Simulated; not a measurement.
In doubt: masses and optical values from hybrid runs of this build are listed as unsure, which bears on the screening that GW takes from such a start.

Rows from a G0W0 calculation on CdHgTe2 (zincblende [001] superlattice) (P-4m2) (G0W0 on HSE06, plane waves, PAW; 4×4×4 mesh, 199 empty bands, screening to 76 eV), in eV. Spin-orbit coupling is left out.

The structure was built from a prototype and need not be the compound's stable phase.

```tsv
row	k	band	start	Σx	Σc at the solution	Vxc
A	Γ	c1	8.852	-10.522	-3.259	-13.955
B	Γ	v1	7.984	-18.346	1.461	-16.948
C	Γ	c2	11.053	-8.326	-3.531	-11.926
D	Γ	v2	7.984	-18.346	1.461	-16.948
```

Question: Work out each quasiparticle level and how far it moved.

The quasiparticle equation reads E = start + Σx + Σc(E) − Vxc.

```tsv
row	E (eV)	shift (eV)
A	9.026	+0.174
B	8.047	+0.063
C	11.122	+0.069
D	8.047	+0.063
```

The gap over the computed points goes from 0.87 eV to 0.98 eV.

Limits: not at the basis limit; no spin-orbit coupling; coarse k mesh.

Run time: 73 s on 1 × NVIDIA H100 80GB HBM3 (shared by up to 6 runs) with 3 threads of AMD EPYC 7R13 (Zen 3), shared host (G0W0, HSE06, CdHgTe2, 4 atoms, k-mesh 4×4×4, cutoff 420 eV, 199 empty bands, screening cutoff 76 eV, contour deformation).

[Paths, hosts, dates, memory and timing lines, banners, echoed tables and standing remarks are left out of the program output.]

[Logs are printed without paths, hosts, clocks, repeated set-up lines and the standing remarks that a program may print on its own settings, such as how far it seeks lower states.]

[Runs of the session that timed out or met a known fault of the program may be left out.]

[Cells called generated may have been cut or substituted from an entry of the Crystallography Open Database or the Materials Project.]

[Hosts, paths, dates, database ids (printed as entryN), source tags and the programs' standing remarks are cut or masked in the printed files.]
